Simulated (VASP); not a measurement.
# Linear-response Hubbard U for the d shell of a free-standing triangular Nb monolayer

## What is wanted

A DFT+U calculation needs a value of U that belongs to the functional and to the definition of the shell it corrects. Here the shell is the d shell of one Nb atom in a hypothetical free-standing triangular layer with spacing 3.069 Å. The occupations were computed with PBE in a plane-wave PAW code, at four potential shifts of that shell. The task is to extract U and its uncertainty, and to test the assumed linearity on a fifth shift withheld from the fit.

| quantity | symbol | value | unit | origin |
| --- | --- | --- | --- | --- |
| withheld shift, counted positive where it draws electrons in | $\alpha^*$ | 0.2 | eV | setting of the series |

## From a potential shift to U

Let $E(n)$ be the lowest energy of the layer when the shell is held at occupation $n$. An attractive shift $\alpha$ adds $-\alpha n$, and the system then finds

$$F(\alpha)=\min_n\,[E(n)-\alpha n].$$

At the minimum $dE/dn=\alpha$. Differentiating once more gives

$$\frac{d^2E}{dn^2}=\frac{d\alpha}{dn}=\frac1\chi,\qquad \chi=\frac{dn}{d\alpha}.$$

Part of this curvature exists even for independent electrons, because changing $n$ forces the orbitals to rehybridise. With the Hartree and exchange-correlation potential frozen, the response is $\chi_0$ and the curvature is $1/\chi_0$.

When the density relaxes, added charge raises the shell's own potential. The first approximation is to keep only this on-site feedback, of strength $U$ per electron:

$$\delta n=\chi_0(\alpha-U\,\delta n).$$

Dividing by $\chi_0\,\delta n$ and using $\chi=\delta n/\alpha$ gives

$$U=\frac1\chi-\frac1{\chi_0}.$$

Without feedback the two responses coincide and $U=0$, as they should. The +U method treats this interaction curvature as spurious, since the exact energy of a shell exchanging electrons with a reservoir runs in straight segments between whole electron numbers.

The second approximation is that $n$ is linear in $\alpha$ over the series. For a line $a+b\alpha$, setting the derivatives of $\sum_i(n_i-a-b\alpha_i)^2$ with respect to $a$ and $b$ to zero gives

$$a=\bar n-b\bar\alpha,\qquad b=\frac{\sum_i u_iw_i}{\sum_i u_i^2}=\frac{S_{xy}}{S_{xx}},$$

where $u_i=\alpha_i-\bar\alpha$ and $w_i=n_i-\bar n$.

## The two responses

With the density frozen:

Frozen density; u = α less its mean, w = n less its mean; the sums of the last two columns are S_xx and S_xy (computed: VASP 6.6.1, plane waves and PAW, linear-response U, PBE):

| row | α (eV) | n | u | w | u² | u·w |
| --- | --- | --- | --- | --- | --- | --- |
| 1 | −0.2 | 2.455 | −0.15 | −0.2360 | 0.022500 | 0.035400 |
| 2 | −0.1 | 2.605 | −0.05 | −0.0860 | 0.002500 | 0.004300 |
| 3 | 0.0 | 2.766 | 0.05 | 0.0750 | 0.002500 | 0.003750 |
| 4 | 0.1 | 2.938 | 0.15 | 0.2470 | 0.022500 | 0.037050 |
| sum | −0.2 | 10.764 |  |  | 0.050000 | 0.080500 |
| mean | −0.05 | 2.6910 |  |  |  |  |

$$\chi_0=\frac{0.080500}{0.050000}=1.61\ \text{eV}^{-1}$$

$$n_0=2.6910-1.61\times(-0.05)=2.7715$$

With the density relaxed:

Relaxed density; u = α less its mean, w = n less its mean; the sums of the last two columns are S_xx and S_xy (computed: VASP 6.6.1, plane waves and PAW, linear-response U, PBE):

| row | α (eV) | n | u | w | u² | u·w |
| --- | --- | --- | --- | --- | --- | --- |
| 1 | −0.2 | 2.667 | −0.15 | −0.0747 | 0.022500 | 0.011205 |
| 2 | −0.1 | 2.715 | −0.05 | −0.0267 | 0.002500 | 0.001335 |
| 3 | 0.0 | 2.766 | 0.05 | 0.0243 | 0.002500 | 0.001215 |
| 4 | 0.1 | 2.819 | 0.15 | 0.0773 | 0.022500 | 0.011595 |
| sum | −0.2 | 10.967 |  |  | 0.050000 | 0.025350 |
| mean | −0.05 | 2.7417 |  |  |  |  |

$$\chi=\frac{0.025350}{0.050000}=0.507\ \text{eV}^{-1}$$

$$n(0)=2.7417-0.507\times(-0.05)=2.7670$$

Both series contain the same unshifted state, and both list 2.766 there. The screening ratio is

$$\frac{\chi_0}{\chi}=\frac{1.61}{0.507}=3.18,$$

so relaxation of the density removes about two thirds of the bare response.

## U and its standard error

$$U=\frac1{0.507}-\frac1{1.61}=1.35\ \text{eV}$$

Differentiating the expression for $U$ gives

$$\delta U=-\frac{\delta\chi}{\chi^2}+\frac{\delta\chi_0}{\chi_0^2}.$$

An equal error in either slope therefore counts about ten times more in $\chi$ than in $\chi_0$. The standard error below is taken from the screened slope alone.

Residuals of the line, n less (intercept + slope × α) (arithmetic):

| α | n | line | residual |
| --- | --- | --- | --- |
| −0.2 | 2.667 | 2.6656 | 0.0014 |
| −0.1 | 2.715 | 2.7163 | −0.0013 |
| 0.0 | 2.766 | 2.7670 | −0.0010 |
| 0.1 | 2.819 | 2.8177 | 0.0013 |

The scatter is the root of the sum of squared residuals $r_i$ divided by the number of points less the two fitted constants:

$$s=\sqrt{\frac{\sum_i r_i^2}{4-2}}=0.0018$$

Since $b=\sum_i u_in_i/S_{xx}$, independent errors of size $s$ in the occupations give the slope a standard error $s/\sqrt{S_{xx}}$. Hence

$$\sigma_U=\frac{s}{\sqrt{S_{xx}}\,\chi^2}=\frac{0.0018}{\sqrt{0.050000}\times0.507^2}=0.031\ \text{eV}.$$

The residuals are positive at the ends and negative in the middle, and they exceed the rounding of the occupations. They show a bend in the response, so $\sigma_U$ measures the misfit of a straight line more than random noise.

## Occupations at the withheld shift

For $\alpha^*=0.2$ eV the two lines give

$$n_0^*=2.7715+1.61\times0.2=3.094\quad\text{(frozen)}$$

$$n^*=2.7670+0.507\times0.2=2.868\quad\text{(relaxed)}$$

| step | symbol | value | unit |
| --- | --- | --- | --- |
| bare response | $\chi_0$ | 1.61 | 1/eV |
| occupation at zero shift | $n_0$ | 2.7715 | – |
| screened response | $\chi$ | 0.507 | 1/eV |
| occupation at zero shift | $n$ | 2.7670 | – |
| scatter about the line | $s$ | 0.0018 | – |
| Hubbard U | $U$ | 1.35 | eV |
| standard error of U from the screened slope | $\sigma_U$ | 0.031 | eV |
| screening ratio | $\chi_0/\chi$ | 3.18 | – |
| predicted occupation, frozen density | $n_0^*$ | 3.094 | – |
| predicted occupation, relaxed density | $n^*$ | 2.868 | – |

## How far the value can be used

The fit gives $U=1.35\pm0.03$ eV for this cell and this definition of the shell. The quoted error covers neither of those choices.

The cell is the larger concern. It holds four Nb atoms, and the shift is repeated in every periodic image. Each of the other three atoms is a nearest neighbour of two shifted atoms, so none represents the undisturbed layer. Inverting only the diagonal response also leaves out the feedback through neighbouring shells. The same calculations also record the d occupations of the other three atoms, and inverting the full matrix of responses between sites in this cell lowers U by about 0.2 eV, far more than the quoted error. What remains open is the effect of the cell size: the matrix should be computed and inverted in successively larger cells, with a check of the k mesh because the layer is metallic.

The occupation is counted inside the PAW atomic spheres, which miss part of the extended 4d orbitals. The value of U must be used with these same projectors. There is also a question of whether to apply it at all: the d electrons of Nb form broad metallic bands, for which a correction designed for localised shells is poorly justified. Plain PBE is the sensible baseline, with +U as a sensitivity test.

## Comparison with the withheld calculation

| quantity | model | reference value | unit | model less reference |
| --- | --- | --- | --- | --- |
| occupation at the withheld shift, frozen density | 3.094 | 3.125 (a) | – | −0.031 |
| the same, relaxed density | 2.868 | 2.876 (a) | – | −0.0080 |
| U, against the same rule on all five shifts | 1.35 | 1.32 (b) | eV | +0.030 (+2.3 %) |

(a) Full calculation of the withheld shift, by VASP 6.6.1, plane waves and PAW, linear-response U, PBE.

(b) Full calculation: VASP 6.6.1, plane waves and PAW, linear-response U, PBE.

The references come from the same PBE method, so they test the straight-line fit and not the physical validity of U. Both predicted occupations are too low. The misses are a little under a tenth of the actual changes from the unshifted occupation, which are about 0.36 frozen and 0.11 relaxed.

The bend accounts for most of this. Measure $\alpha-\bar\alpha$ in steps of 0.1 eV as $t$, and let the curve be $A+Bt+\tfrac12dt^2$, where $d$ is the change between successive increments of $n$. The fitted points lie at $t=\pm\tfrac12,\pm\tfrac32$, where the mean of $t^2$ is $\tfrac54$. The fitted line is therefore $A+\tfrac58d+Bt$, and at the withheld point, $t=\tfrac52$, it falls short by

$$\frac d2\left(\frac{25}{4}-\frac54\right)=\frac52\,d.$$

The frozen series has $d\approx0.011$, which gives a shortfall of about 0.03. The relaxed series has $d$ between 0.002 and 0.003, which gives 0.005 to 0.008.

The same bend explains the small change in U. The fitted slope $B$ is the tangent at the mean shift, −0.05 eV, whereas the five-shift series is centred on zero. Moving the centre by half a step raises $\chi$ by about 0.013 eV⁻¹, which lowers U by about 0.05 eV. It also raises $\chi_0$ by about 0.055 eV⁻¹, which returns about 0.02 eV. The net change of −0.03 eV matches the difference found. The five-shift value, 1.32 eV, is thus the better estimate of the response at zero shift, although it shares four of its five points with the first fit and is no independent confirmation.

Wall times in the study that this comes from, which may hold more runs than are used here (VASP, Nb, 4 atoms, k-mesh 4×4×1, cutoff 350 eV), all on 2 MPI ranks of AMD EPYC 7R43 (Zen 3), shared host:

| run | level | runs | wall time |
| --- | --- | --- | --- |
| SCF | PBE, spin-polarised | 1 | 67 s |
| states at fixed density | PBE+U, spin-polarised | 4 | 13 to 18 s each |
| SCF | PBE+U, spin-polarised | 4 | 47 to 55 s each |

Each time is that of one step. Some steps read the files of earlier runs, which need not all be listed here.
